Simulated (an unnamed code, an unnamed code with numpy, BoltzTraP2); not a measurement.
# What limits the mobility in NaTlI2 (invented, alpha-NaFeO2 type)

Estimate the carrier mobilities of NaTlI2 (invented, alpha-NaFeO2 type) from masses, dielectric constants, phonons and deformation potentials. The cell was relaxed beforehand at this level; its volume lies 16.4 % under that of the starting entry.

Program: the unnamed code. Level of theory: DFT LDA, scalar-relativistic, plane waves, PAW. Results are calculated unless marked as measured.

## Step 1: The structure

The structure is trigonal, space group R-3m (No. 166). Conventional cell: a = 4.565 Å, b = 4.565 Å, c = 23.031 Å, α = 90.00°, β = 90.00°, γ = 120.00°. Nearest to Na lie 6 I at 3.15 Å. Nearest to Tl lie 6 I at 3.38 Å. I has 3 Na at 3.15 Å and 3 Tl at 3.38 Å nearest. Farther neighbours and most contacts between anions are not listed.

## Step 2: Tighter thresholds

The runs that follow take small differences, which need a base closer to rest than an ordinary relaxation gives.

input.yaml

```yaml
crystal:
  lattice:
    - [2.2823597018, 1.3177209882, 7.6768347849]
    - [-2.2823597018, 1.3177209882, 7.6768347849]
    - [0.0, -2.6354419764, 7.6768347849]
  atoms:
    - { symbol: Na, position: [1.0, 0.0, 0.0] }
    - { symbol: Tl, position: [0.5, 0.5, 0.5] }
    - { symbol: I, position: [0.2582510346, 0.2582510346, 0.2582510346] }
    - { symbol: I, position: [0.7417489654, 0.7417489654, 0.7417489654] }
kpoints:
  mp_grid: { grid: [9, 9, 9] }
hamiltonian:
  xc: lda
scf:
  occupations: { method: fixed }
output:
  forces: true
  stress: true
  eigenvalues: true
relax:
  adjacent_minimum: "off"
  f_tol: 0.001
  max_steps: 60
  cell: { stress_tol: 0.01 }
```

On the command line:

```
$ dft run input.yaml --threads 2 --pin off --max-ram 5120MiB --backend cpu --events-out ev --progress --plain --runs-dir out
```

Numbers of over 12 decimals in the logs are rounded to 6 here.

The log of the run:

```text
[...]
cell:  # Å, volume = 138.4684 Å³
    - [2.281671, 1.317323, 7.678108]
    - [-2.281671, 1.317323, 7.678108]
    - [0, -2.634647, 7.678108]
  atoms:
    - { symbol: Na, position: [1.000000, -5.551115123125783e-17, 0.0] }
    - { symbol: Tl, position: [0.500000, 0.500000, 0.500000] }
    - { symbol: I, position: [0.258232, 0.258232, 0.258232] }
    - { symbol: I, position: [0.741768, 0.741768, 0.741768] }
[key lines of the parts left out:]
SCF converged after 6 iterations
Free energy (F): -27328.503103 eV
Fermi energy:    5.276649 eV
P = ⅓ Tr σ = -0.0040 GPa (-0.040 kbar)
```

Elapsed: 16 s, on 2 threads of Intel Xeon 6975P-C (Granite Rapids), shared host; peak memory 0.66 GiB.

Little changed from the start: no atom moved by 0.005 Å and no cell edge by 0.1 %.

This step gave:

```yaml
free_energy: -27328.5031 eV
pressure: -0.004000 GPa
energy_per_atom: -6832.1258 eV
volume_per_atom: 34.62 Å³
vbm_k: 0.4444, 0.4444, 0.4444
cbm_k: 0, 0.4444, 0.4444
gap_on_the_ground_state_mesh: 2.359 eV
direct_gap_on_the_ground_state_mesh: 2.417 eV
```

## Step 3: Effective masses

The curvature is taken from levels at small steps around each extremum, in 13 directions and at two step lengths.

input.yaml

```yaml
crystal:
  lattice:
    - [2.2816708068, 1.3173232545, 7.6781080485]
    - [-2.2816708068, 1.3173232545, 7.6781080485]
    - [0.0, -2.634646509, 7.6781080485]
  atoms:
    - { symbol: Na, position: [1.0, 0.0, 0.0] }
    - { symbol: Tl, position: [0.5, 0.5, 0.5] }
    - { symbol: I, position: [0.2582318523, 0.2582318523, 0.2582318523] }
    - { symbol: I, position: [0.7417681477, 0.7417681477, 0.7417681477] }
kpoints:
  mp_grid: { grid: [9, 9, 9] }
hamiltonian:
  xc: lda
scf:
  occupations: { method: gaussian, width: 0.01 }
  n_extra_bands: 10
output:
  eigenvalues: true
  eigenstates:
    kpoints:
      - [0.0, -0.5, -0.5]
      - [0.002905113, -0.502905113, -0.5]
      - [0.001677268, -0.498322732, -0.503354536]
      - [0.009776071, -0.490223929, -0.490223929]
      - [0.003240233, -0.500868218, -0.502372015]
      - [0.000868218, -0.503240233, -0.497627985]
      - [0.008966951, -0.4951415, -0.493087274]
      - [-0.0048585, -0.508966951, -0.506912726]
      [... 257 more points cut here ...]
checkpoint:
  read: start.run
  write: ck
  compress: false
  write_wavefunctions: false
  write_every: 100000
```

The log of the run:

```text
[...]
Crystal: 4 atoms, lattice volume = 138.468 Å³
Basis set: ecut = 420 eV, 2749 PW (Γ), FFT grids on a1−a3, a2−a3, a3
Bands: 38, of which v1, the nominal top of the filled ones, is band 28 counted from 1 (27 counted from 0)
Symmetry: 12 space group operations
[...]
k-points: 85 of 729
[...]
--- Band table (eV; the first three rows and the last of 85) ---
  k-point 0: bands = [... 24 lower, 3.9829, 3.9829, 4.0830, 4.0830, 8.0661, 9.4863, 9.4863, 10.1165, ... 6 higher]
  k-point 1: bands = [... 24 lower, 3.9211, 3.9927, 4.0235, 4.5812, 8.3696, 8.8431, 9.5602, 10.8249, ... 6 higher]
  k-point 2: bands = [... 24 lower, 3.7751, 3.8793, 3.8944, 4.7882, 8.3904, 8.9362, 9.6816, 10.8522, ... 6 higher]
  k-point 84: bands = [... 24 lower, 3.7852, 3.9129, 4.1699, 5.1723, 8.1025, 9.3569, 9.6306, 10.3404, ... 6 higher]
[key lines of the parts left out:]
SCF converged after 3 iterations
Free energy (F): -27328.503103 eV
Fermi energy:    6.455957 eV
```

The job ended after 17 s (2 threads; peak memory 0.88 GiB; 33 s of CPU time).

This step gave:

```
gap                             : 2.314 eV
least direct gap at the extrema : 2.373 eV
```

Principal masses from central differences at 0.008 and 0.03 1/Å; none where several bands meet, where no mass tensor could be fitted or where the gap at the point is too small for a parabola. Band extrema:

| band | point | k1 | k2 | k3 | valleys in the zone | degeneracy | E - E_VBM (eV) | direct gap there (eV) | m1 (m_e) | m2 (m_e) | m3 (m_e) | DOS mass of one valley (m_e) | conductivity mass (m_e) | non-parabolicity (1/eV) |
| --- | --- | --- | --- | --- | --- | --- | --- | --- | --- | --- | --- | --- | --- | --- |
| conduction | F | 0 | -0.5 | -0.5 | 3 | 1 | 2.314 | 3.632 | 0.253 | 0.343 | 2.11 | 0.568 | 0.408 | - |
| conduction | T | -0.5 | -0.5 | -0.5 | 1 | 1 | 2.373 | 2.373 | 0.237 | 0.237 | 0.534 | 0.311 | 0.291 | - |
| conduction | L | 0 | 0 | -0.5 | 3 | 1 | 2.944 | 3.788 | 0.265 | 0.646 | 0.978 | 0.551 | 0.473 | - |
| valence | T | -0.5 | -0.5 | -0.5 | 1 | 1 | 0 | 2.373 | 0.272 | 1.02 | 1.02 | 0.659 | 0.533 | - |
| valence | Γ-S_0 0.48 | 0 | 0.1654 | -0.1654 | 6 | 1 | -0.4304 | 3.429 | 0.581 | 0.946 | 1.42 | 0.92 | 0.861 | - |

The refined gap is 2.314 eV, 44 meV under the value on the ground-state mesh, which misses an extremum. Spin–orbit coupling is left out, and with these heavy atoms it can move the edges and change the masses.

## Step 4: Deformation potentials

Levels of different cells share no zero. Differences between bands need none; single edges are taken against a deep semicore band.

This step: DFT LDA, scalar-relativistic, plane waves, PAW (unnamed code with numpy post-processing).

This step gave:

```yaml
modulus_for_uniform_scaling_voigt: 21.5 GPa
conduction_volume_potential: 1.359 eV, from the deepest semicore band
valence_volume_potential: -1.801 eV, from the deepest semicore band
longitudinal_constants: 31.1, 31.1, 30.9 GPa, along x, y and z of the run's Cartesian frame, ions relaxed
effective_acoustic_potentials: 2.23, 2.1 eV, electrons and holes, as the scattering model takes them: the volume part, with a shear part where a uniaxial potential or b and d were obtained; below cubic symmetry the r.m.s. over the strain directions that were run, each counted once
bulk_modulus: 21.2 GPa
volume_deformation_potential_of_the_gap: 3.16 eV, dE_gap/dlnV
pressure_coefficient_of_the_gap: -168.2 meV/GPa
```

Central differences at +-0.005; hydro per unit volume strain; mean over a degenerate set; potential at the nuclei: smooth potential under a Gaussian of 0.2 Å, mean over atoms; neither reference gives absolute potentials. Deformation, by row:

| strain | band | point | kx (Å⁻¹) | ky (Å⁻¹) | kz (Å⁻¹) | dE/d(strain), from the electrostatic potential at the nuclei (eV) | the same from the deepest semicore band (eV) | lowest branch less the mean (eV) | highest branch less the mean (eV) |
| --- | --- | --- | --- | --- | --- | --- | --- | --- | --- |
| hydro | conduction | F | 0.688 | 0.397 | -0.273 | - | 1.359 | - | - |
| hydro | conduction | T | 0 | 0 | -0.409 | - | -0.479 | - | - |
| hydro | conduction | L | 0 | 0.795 | -0.136 | - | 0.773 | - | - |
| hydro | valence | T | 0 | 0 | -0.409 | - | -1.801 | - | - |
| xx | conduction | F | 0.688 | 0.397 | -0.273 | - | 3.444 | - | - |
| xx | conduction | F | 0 | -0.795 | -0.273 | - | 1.125 | - | - |
| xx | conduction | T | 0 | 0 | -0.409 | - | -1.183 | - | - |
| xx | conduction | L | 0 | 0.795 | -0.136 | - | -1.978 | - | - |
| xx | conduction | L | 0.688 | -0.397 | -0.136 | - | 2.065 | - | - |
| xx | valence | T | 0 | 0 | -0.409 | - | -1.4 | - | - |
| zz | conduction | F | 0.688 | 0.397 | -0.273 | - | -1.279 | - | - |
| zz | conduction | T | 0 | 0 | -0.409 | - | 0.92 | - | - |
| zz | conduction | L | 0 | 0.795 | -0.136 | - | 0.872 | - | - |
| zz | valence | T | 0 | 0 | -0.409 | - | -2.613 | - | - |

One per cent more volume, by uniform scaling, moves the gap of 2.31 eV by +32 meV.

## Step 5: Linear response at Γ

Polar scattering is set by the two dielectric constants and the longitudinal optical modes, which linear response at the zone centre gives.

This step: DFT LDA, scalar-relativistic, plane waves, PAW (unnamed code).

input.yaml, the sections that differ from step 3:

```yaml
scf:
  occupations: { method: fixed }
output:
  eigenvalues: true
phonons:
  method: dfpt
  dielectric: true
  rigid_motions: translations
# crystal, kpoints, hamiltonian: as in step 3
# checkpoint: removed
```

The log of the run:

```text
[...]
Crystal: 4 atoms, lattice volume = 138.468 Å³
Basis set: ecut = 420 eV, 2749 PW (Γ), exchange–correlation on 120×120×120 points (8 copies of the dense FFT grid, shifted against one another)
Bands: 34, of which v1, the nominal top of the filled ones, is band 28 counted from 1 (27 counted from 0)
[... 1 set-up line as in the run before ...]
k-points: 205 of 729 (irreducible under 2 space group operations, time reversal used)
[...]
optical modes at Γ + LO–TO along q̂ = [1.0000, 0.0000, 0.0000]:
      ω (cm⁻¹)  modes    IR ((D/Å)²/amu)
[...]
optical modes at Γ + LO–TO along q̂ = [0.0000, 1.0000, 0.0000]:
      ω (cm⁻¹)  modes    IR ((D/Å)²/amu)
[...]
optical modes at Γ + LO–TO along q̂ = [0.0000, 0.0000, 1.0000]:
      ω (cm⁻¹)  modes    IR ((D/Å)²/amu)
[...]
81.40      1             0.0000
         89.76      1             0.5805
        126.88      2             4.4990
        166.52      1             3.0674
[key lines of the parts left out:]
SCF converged after 9 iterations
Free energy (F): -27328.503103 eV
Fermi energy:    5.276650 eV
```

Wall time 8.3 min (2 threads); peak memory 3.8 GiB; 16 min of CPU time.

Numbers from this step:

```yaml
point_group: -3m
```

ε∞:

```
4.95 0.00 0.00
0.00 4.95 0.00
0.00 0.00 5.11
```

ε₀ (ions relaxed, fixed cell):

```
11.08  0.00  0.00
 0.00 11.08  0.00
 0.00  0.00 11.37
```

Born charge (rows field, columns displacement) (e), principal values of the symmetric part by kind of site:

| atom | atoms with these values | low | middle | high | mean |
| --- | --- | --- | --- | --- | --- |
| Na1 | 1 | 1.27 | 1.27 | 1.53 | 1.36 |
| Tl2 | 1 | 1.74 | 1.90 | 1.90 | 1.84 |
| I3 | 2 | -1.63 | -1.58 | -1.58 | -1.60 |

In full for Na1:

```
1.27 0.00 0.00
0.00 1.27 0.00
0.00 0.00 1.53
```

Transverse modes. Infrared lines, with heights relative to the strongest:

| position (cm⁻¹) | label | IR intensity ((D/A)^2/amu), degenerate modes summed, relative |
| --- | --- | --- |
| 52 | Eu | 31 |
| 63 | Eg | 0.0 |
| 71 | A2u | 34 |
| 81 | A1g | 0.0 |
| 127 | Eu | 100 |
| 140 | A2u | 47 |

No LO-TO term; unit eigenvectors of the mass-weighted matrix. The modes at Γ (shares of kinetic energy by element, %):

| mode | frequency (cm⁻¹) | symmetry | Na % | Tl % | I % |
| --- | --- | --- | --- | --- | --- |
| 1 | 0.0 | - | 5 | 42 | 53 |
| 2 | 0.0 | - | 5 | 42 | 53 |
| 3 | 0.0 | - | 5 | 42 | 53 |
| 4 | 51.8 | Eu | 4 | 58 | 39 |
| 5 | 51.8 | Eu | 4 | 58 | 39 |
| 6 | 63.4 | Eg | 0 | 0 | 100 |
| 7 | 63.4 | Eg | 0 | 0 | 100 |
| 8 | 71.4 | A2u | 1 | 53 | 46 |
| 9 | 81.4 | A1g | 0 | 0 | 100 |
| 10 | 126.9 | Eu | 92 | 0 | 8 |
| 11 | 126.9 | Eu | 92 | 0 | 8 |
| 12 | 140.3 | A2u | 94 | 5 | 1 |

Displacements in mode 5 (51.8 cm⁻¹), the largest set to 1:
```
Na1 -0.76  0.02  0.00
Tl2  1.00 -0.02  0.00
I3  -0.74  0.02  0.00
I4  -0.74  0.02  0.00
```

Displacements in mode 10 (126.9 cm⁻¹), the largest set to 1:
```
Na1  1.00 -0.21  0.00
Tl2  0.00  0.00  0.00
I3  -0.09  0.02  0.00
I4  -0.09  0.02  0.00
```

The ions raise the dielectric constant from 5.00 to 11.2, as means over the axes. At Γ itself the modes leave out the LO-TO term; with it the longitudinal polar modes lie above their transverse partners.

## Step 6: Models fed with these numbers

The masses and dielectric data now enter closed formulas: Feynman's polaron for polar coupling, and, with the potentials and the stiffness, relaxation times for acoustic, polar and impurity scattering.

This step: DFT LDA, scalar-relativistic, plane waves, PAW (unnamed code with numpy post-processing).

This step gave:

```yaml
electron_hydrogenic_level: 44.5 meV, effective-mass donor or acceptor, conductivity mass and static constant
electron_bohr_radius: 14.5 Å
hole_hydrogenic_level: 58.1 meV, effective-mass donor or acceptor, conductivity mass and static constant
hole_bohr_radius: 11.1 Å
froehlich_estimate_of_the_gap_shift: -81.8 meV, zero-point, weak-coupling estimate
wannier_exciton_binding: 126, 25.2 meV, with eps_inf and with eps_static
```

Parabolic valleys; elastic rates added, polar scattering with in-scattering (Rode's ladder). Electrons at 300 K, model:

| n = N_ionised (cm^-3) | mobility (cm²/Vs) | \|S\| (uV/K) | conductivity (S/cm) | power factor (uW/cm K²) |
| --- | --- | --- | --- | --- |
| 1.00e15 | 43.9 | 1126 | 0.00703 | 0.00892 |
| 1.00e16 | 43.8 | 928 | 0.0701 | 0.0604 |
| 1.00e17 | 43.2 | 731 | 0.692 | 0.37 |
| 1.00e18 | 41.1 | 538 | 6.58 | 1.9 |
| 1.00e19 | 38.1 | 344 | 61.1 | 7.24 |
| 1.00e20 | 40 | 158 | 641 | 16.1 |

Parabolic valleys; elastic rates added, polar scattering with in-scattering (Rode's ladder). Holes at 300 K, model:

| n = N_ionised (cm^-3) | mobility (cm²/Vs) | \|S\| (uV/K) | conductivity (S/cm) | power factor (uW/cm K²) |
| --- | --- | --- | --- | --- |
| 1.00e15 | 31.1 | 1051 | 0.00498 | 0.0055 |
| 1.00e16 | 31 | 852 | 0.0497 | 0.0361 |
| 1.00e17 | 30.7 | 656 | 0.491 | 0.211 |
| 1.00e18 | 29.3 | 462 | 4.7 | 1 |
| 1.00e19 | 27.9 | 273 | 44.6 | 3.32 |
| 1.00e20 | 30.6 | 106 | 490 | 5.51 |

Isotropic Froehlich model, one effective LO mode; binding, v, w, mass and radius near 0 K, while the mobility takes v and w at 300 K. Polarons, by row:

| carrier | Froehlich alpha | alpha hw (meV) | Feynman binding energy (meV) | v | w | model mass v²/w² (band masses) | radius (Å) | Hellwarth mobility at 300 K (cm²/Vs) |
| --- | --- | --- | --- | --- | --- | --- | --- | --- |
| electron | 2.39 | 39.4 | 40.9 | 3.26 | 2.61 | 1.57 | 32.2 | 29.6 |
| hole | 2.58 | 42.4 | 44.2 | 3.3 | 2.58 | 1.64 | 28.6 | 20.4 |

300 K, model. The mobility by carriers; values in cm²/Vs:

| carriers (cm^-3) | electron, mobility | hole, mobility |
| --- | --- | --- |
| 1.0e15 | 43.9 | 31.1 |
| 1.0e16 | 43.8 | 31 |
| 1.0e17 | 43.2 | 30.7 |
| 1.0e18 | 41.1 | 29.3 |
| 1.0e19 | 38.1 | 27.9 |
| 1.0e20 | 40 | 30.6 |

Models at n = N_ionised = 1e16 cm^-3; no intervalley or optical deformation scattering. The electron mobility by temperature; values in cm²/Vs:

| temperature (K) | Hellwarth polaron | acoustic | polar optical | impurity | total |
| --- | --- | --- | --- | --- | --- |
| 100 | 72.8 | 11300 | 195 | 13100 | 180 |
| 150 | 46.7 | 6170 | 90.7 | 21000 | 87.5 |
| 200 | 37.4 | 4010 | 63.3 | 29800 | 61.7 |
| 300 | 29.6 | 2180 | 45 | 49100 | 43.8 |
| 400 | 25.7 | 1420 | 37.7 | 70600 | 36.3 |
| 500 | 23.3 | 1010 | 33.3 | 93700 | 31.9 |
| 700 | 20.1 | 612 | 28.1 | 1.4e5 | 26.3 |

Models at n = N_ionised = 1e16 cm^-3; no intervalley or optical deformation scattering. The hole mobility by temperature; values in cm²/Vs:

| temperature (K) | Hellwarth polaron | acoustic | polar optical | impurity | total |
| --- | --- | --- | --- | --- | --- |
| 100 | 49.3 | 7820 | 138 | 10500 | 129 |
| 150 | 31.8 | 4260 | 64.3 | 17000 | 62.2 |
| 200 | 25.6 | 2770 | 44.9 | 24100 | 43.7 |
| 300 | 20.4 | 1510 | 31.9 | 39800 | 31 |
| 400 | 17.8 | 978 | 26.7 | 57200 | 25.7 |
| 500 | 16.2 | 700 | 23.6 | 76000 | 22.6 |
| 700 | 14 | 423 | 19.9 | 1.2e5 | 18.6 |

Formulas: α = (e²/4πε₀ħ)(1/ε∞ − 1/ε₀)√(m/2ħω) with the density-of-states mass of one valley; Feynman's variational v and w at temperature (Ōsaka), with Hellwarth's mobility on the conductivity mass; acoustic rate ∝ D² kT g(E)/C; Brooks–Herring impurities; elastic rates added at each energy, and the polar term solved with its in-scattering on Rode's ladder of energies E ± ħω; hydrogenic level 13.6 eV · m/ε₀² on the conductivity mass. The relaxation-time rows were computed again from the same inputs, since a first pass had left out the in-scattering and read low.

The models took:

| Quantity | Value |
| --- | --- |
| masses from | DFT LDA, scalar-relativistic, plane waves, PAW  |
| coupling from | DFT LDA, scalar-relativistic, plane waves, PAW  |
| ε∞ | 5.003  |
| ε static | 11.18  |
| LO energy | 16.47 meV, effective (Hellwarth-Biaggio B) |
| longitudinal modulus | 31 GPa |
| potential reference | deepest semicore band  |
| electron DOS mass | 0.568 m_e, one valley and band |
| electron conductivity mass | 0.408 m_e |
| electron valleys or bands | 3  |
| electron deformation potential | 2.23 eV (0.5 at least) |
| hole DOS mass | 0.659 m_e, one valley and band |
| hole conductivity mass | 0.533 m_e |
| hole valleys or bands | 1  |
| hole deformation potential | 2.1 eV (0.5 at least) |

## Step 7: Summary of results

```yaml
electron_polaron: α = 2.39, binding 40.9 meV, Hellwarth mobility (polar modes) 29.6 cm²/Vs at 300 K
hole_polaron: α = 2.58, binding 44.2 meV, Hellwarth mobility (polar modes) 20.4 cm²/Vs at 300 K
electron_mobility_model_300_k_1e17_cm_minus3: 43.2 cm²/Vs
hole_mobility_model_300_k_1e17_cm_minus3: 30.7 cm²/Vs
electron_hydrogenic_level: 44.5 meV, effective-mass donor or acceptor, conductivity mass and static constant
electron_bohr_radius: 14.5 Å
hole_hydrogenic_level: 58.1 meV, effective-mass donor or acceptor, conductivity mass and static constant
hole_bohr_radius: 11.1 Å
froehlich_estimate_of_the_gap_shift: -81.8 meV, zero-point, weak-coupling estimate
wannier_exciton_binding: 126, 25.2 meV, with eps_inf and with eps_static
```

The relaxation-time mobilities include in-scattering, computed again from the inputs after a first pass without it. Both carriers couple with intermediate strength, and form large polarons of raised mass. The continuum model cannot tell whether a carrier traps itself on a few atoms, as holes do in many halides and oxides. Two models stand side by side: the polaron model dresses the carrier and counts polar modes alone, while the relaxation-time model keeps the bare mass and adds acoustic and impurity scattering, so their mobilities need not agree. Hellwarth's formula also reads low where kT is well under the phonon energy, by about 3kT/2ħω. For electrons at 300 K and 1e16 cm⁻³ the polar optical scattering limits the model's mobility. For holes at 300 K and 1e16 cm⁻³ the polar optical scattering limits the model's mobility. The pressure coefficient in the table follows from the strain along each axis, since pressure strains this cell unevenly. The masses differ strongly by direction, which one averaged mobility hides. These are closed-form models on parabolic, isotropic bands, good for trends. They leave out intervalley, optical deformation and piezoelectric scattering, so where polar coupling is weak the mobilities can be several times too high, for holes up to ten times. Semilocal functionals usually give gaps that are too small, and light masses that are too light along with them. Spin–orbit coupling is left out, which can shift and split bands of the heavier elements. The structure was built on a prototype and is not known to exist; its stability against other structures was not tested. Below cubic symmetry pressure strains the axes unequally, so the pressure coefficient is built from the potentials along the axes and differs from −a/B.

[Launcher and loader lines and one remark on files are left out of these logs.]

[Logs are printed without paths, hosts, clocks, repeated set-up lines and the standing remarks that a program may print on its own settings, such as how far it seeks lower states.]

[Hosts, paths, dates, database ids (printed as entryN), source tags and the programs' standing remarks are cut or masked in the printed files.]
